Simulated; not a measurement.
# CdO monolayer: modes against uniaxial strain along a, the zigzag direction, with the width clamped, part 3 of 3

Wanted: the shifts of the zone-centre modes of CdO monolayer with strain.

DFT LDA, scalar-relativistic, plane waves, PAW; PAW set soft_1.

So far, highest optical mode at the zone centre (no LO-TO term) (cm⁻¹): step 4 (zone-centre response at rest) 454; step 6 (strain 5 %) 408.

### Step 7. A member of the series: uniaxial strain of -3 % along a, the zigzag direction, with the width clamped (continued)

The steps of the relaxation:

| step | energy less that of the first step (eV) | largest force component (eV/Å) |
| --- | --- | --- |
| 1 | 0.0000 | 0.1840 |
| 2 | -0.0009 | 0.1031 |
| 3 | -0.0013 | 0.0037 |
| 4 | -0.0013 | 0.0037 |
| 5 | -0.0013 | 0.0000 |

Forces are held to the 4 operations that the run works with; a distortion that breaks them can't arise in this run.

Final coordinates:

```xyz
2
Lattice="3.4659 0.0000 0.0000 -1.7329 3.0944 0.0000 0.0000 0.0000 23.8000" Properties=species:S:1:pos:R:3
Cd    0.0000    2.0830   10.0000
O     1.7329    1.0113   10.0000
```

This step gave:

| Quantity | Value |
| --- | --- |
| gap on the k-mesh | 0.5554 eV |
| area per atom | 5.362 Å² |

The largest force component left is 0.047 meV/Å.

### Step 8. Modes of this member: uniaxial strain of -3 % along a, the zigzag direction, with the width clamped

The zone-centre modes follow for uniaxial strain of -3 % along a, the zigzag direction, with the width clamped.

Input file input.yaml:

```yaml
crystal:
  lattice:
    - [3.4658764477, 0.0, 0.0]
    - [-1.7329382239, 3.0943680928, 0.0]
    - [0.0, 0.0, 23.8]
  atoms:
    - { symbol: Cd, position: [0.336584605, 0.6731692099, 0.4201680672] }
    - { symbol: O, position: [0.663415395, 0.3268307901, 0.4201680672] }
  periodic: [true, true, false]
kpoints:
  mp_grid: { grid: [9, 9, 1] }
hamiltonian:
  xc: lda
  pseudopotentials: { kind: paw, paw: { folder: soft_1 }, xc_functional: pbe }
scf:
  occupations: { method: fixed }
output:
  eigenvalues: true
phonons:
  method: dfpt
```

Launch:

```
$ dft run input.yaml --threads 4 --pin off --max-ram 16384MiB --backend cpu --events-out ev --progress --plain --runs-dir out
```

Numbers of over 12 decimals in the logs are rounded to 6 here.

What it wrote:

```text
[...]
Crystal: 2 atoms, lattice volume = 255.248 Å³
Basis set: ecut = 420 eV, 4965 PW (Γ), exchange–correlation on 48×48×320 points (8 copies of the dense FFT grid, shifted against one another)
Bands: 17, of which v1, the nominal top of the filled ones, is band 13 counted from 1 (12 counted from 0)
Symmetry: 4 space group operations
[...]
k-point 2: bands = [... 9 lower, -11.4868, -7.0537, -6.9682, -5.7640, -2.6781, -0.7282 (-0.7282°), 0.7779, 1.1282]
  k-point 24: bands = [... 9 lower, -11.2760, -8.2975, -7.4124, -6.2961, -0.6480, 0.1739, 2.4786, 2.7149]
  ° read free of the cell's end (the report's vacuum.weakly_bound_levels)
[...]
ASR residual: 1.821e-4 → 0.000e0 eV/Å²; symmetrization residual: 7.596e-6 eV/Å²
[...]
ASR residual per site (eV/Å²): 6.49e-5 1.82e-4
  Γ frequencies (cm⁻¹): 0.00 0.00 0.00 161.27 466.94 524.60
[...]
[key lines of the parts left out:]
SCF converged after 12 iterations
Free energy (F): -8671.830290 eV
Fermi energy:    -4.949645 eV
```

The job ended after 21 s (4 threads of Arm Neoverse V1, shared host; peak memory 0.69 GiB; 78 s of CPU time).

This step gave:

```
gap on the k-mesh                                       : 0.5553 eV
sum-rule residual before enforcement                    : 1.82e-4 eV/Å²
highest optical mode at the zone centre (no LO-TO term) : 524.6 cm⁻¹
lowest optical zone-centre mode                         : 161.3 cm⁻¹
```

Without the LO-TO term. Patterns of degenerate modes are one choice out of their space. The modes at Γ (shares of kinetic energy by element, %):

| mode | frequency (cm⁻¹) | symmetry | Cd % | O % |
| --- | --- | --- | --- | --- |
| 1 | 0.0 | acoustic | 88 | 12 |
| 2 | 0.0 | acoustic | 88 | 12 |
| 3 | 0.0 | acoustic | 88 | 12 |
| 4 | 161.3 | B1 | 12 | 88 |
| 5 | 466.9 | B2 | 12 | 88 |
| 6 | 524.6 | A1 | 12 | 88 |

Displacements in mode 4 (161.3 cm⁻¹), the largest set to 1:
```
Cd1  0.00  0.00 -0.14
O2   0.00  0.00  1.00
```

Displacements in mode 5 (466.9 cm⁻¹), the largest set to 1:
```
Cd1 -0.14  0.00  0.00
O2   1.00  0.00  0.00
```

The lowest optical mode is real, 161 cm⁻¹, and the highest lies at 524.6 cm⁻¹.

Between step 4 and this run (strain -3 %) the value for the highest optical mode at the zone centre (no LO-TO term) moves from 454 cm⁻¹ to 525 cm⁻¹ (+16 %).

### Step 9. The series together

The members are set side by side, also those not shown above.

Energies are extrapolated to zero smearing, and E0 is that at rest; the cell is clamped and the atoms are relaxed. State of the crystal along the series:

| strain (%) | E - E0 (meV/atom) | gap on mesh (eV) |
| --- | --- | --- |
| -3 | 11.31 | 0.5554 |
| -2 | 5.009 | 0.6006 |
| -1 | 1.248 | 0.6466 |
| 0 | 0 | 0.6929 |
| 1 | 1.264 | 0.674 |
| 2 | 4.957 | 0.6576 |
| 3 | 11.06 | 0.6432 |
| 4 | 19.5 | 0.6297 |
| 5 | 30.27 | 0.6163 |

Optical modes are counted from below at rest and tracked from member to member by their patterns, and modes that stay within 0.3 cm⁻¹ of each other stand once; labels, where given, are those at rest, then, where named, those of the strained cell; the cell is clamped and the atoms are relaxed. Optical modes along the series:

| strain (%) | optical mode 1 A2'' (cm⁻¹) | optical mode 2 E' to A1 single part (cm⁻¹) | optical mode 3 E' single part (cm⁻¹) |
| --- | --- | --- | --- |
| -3 | 161.3 | 524.6 | 466.9 |
| -2 | 170.3 | 500 | 463.7 |
| -1 | 178.3 | 476.5 | 459.3 |
| 0 | 185.5 | 453.9 | 453.9 |
| 1 | 192 | 432.6 | 447.3 |
| 2 | 197.8 | 412.6 | 439.4 |
| 3 | 203 | 394.1 | 430.3 |
| 4 | 207.6 | 377.1 | 419.8 |
| 5 | 211.7 | 361.7 | 407.9 |

Value and slope at zero strain of a cubic (a lower polynomial where under five rows exist) through the rows within 2 % of rest. Slopes at rest:

| mode | frequency (cm⁻¹) | shift per percent of strain (cm⁻¹) |
| --- | --- | --- |
| optical mode 1 A2'' | 185.5 | 6.83 |
| optical mode 2 E' to A1 single part | 453.9 | -21.96 |
| optical mode 3 E' single part | 453.9 | -5.97 |

### Step 10. Outcome

```
members                                                          : 9
highest optical mode at the zone centre (no LO-TO term), at rest : 453.9 cm⁻¹
optical mode 1 A2'', shift per percent                           : 6.83 cm⁻¹
optical mode 2 E' to A1 single part, shift per percent           : -21.96 cm⁻¹
optical mode 3 E' single part, shift per percent                 : -5.97 cm⁻¹
```

The strain lowers the symmetry: the level at 453.9 cm⁻¹ splits, into 361.7 and 407.9 cm⁻¹ at +5 %. Within 2 % of rest optical mode 3 E' single part bends away from a straight line, so a single slope holds only near rest. The fastest shift in the table of slopes is -22.0 cm⁻¹ for each percent (optical mode 2 E' to A1 single part). The width is clamped, so the contraction across the strain that a free sheet shows is left out. These are harmonic frequencies at zero temperature: anharmonic shifts, linewidths and thermal expansion are left out. The starting cell was built on a prototype and not taken from a measurement. The PAW files were made for PBE; the program adapts parts of them to the functional of the run, but their partial waves stay those of PBE, an approximation that was not tested in this session. Only the zone centre was solved, so an instability at another wavevector cannot show here. In a sheet the LO-TO splitting vanishes at the zone centre, so no such term is missing here.

[Logs are printed without paths, hosts, clocks, repeated set-up lines and the standing remarks that a program may print on its own settings, such as how far it seeks lower states.]

[Hosts, paths, dates, database ids (printed as entryN), source tags and the programs' standing remarks are cut or masked in the printed files.]
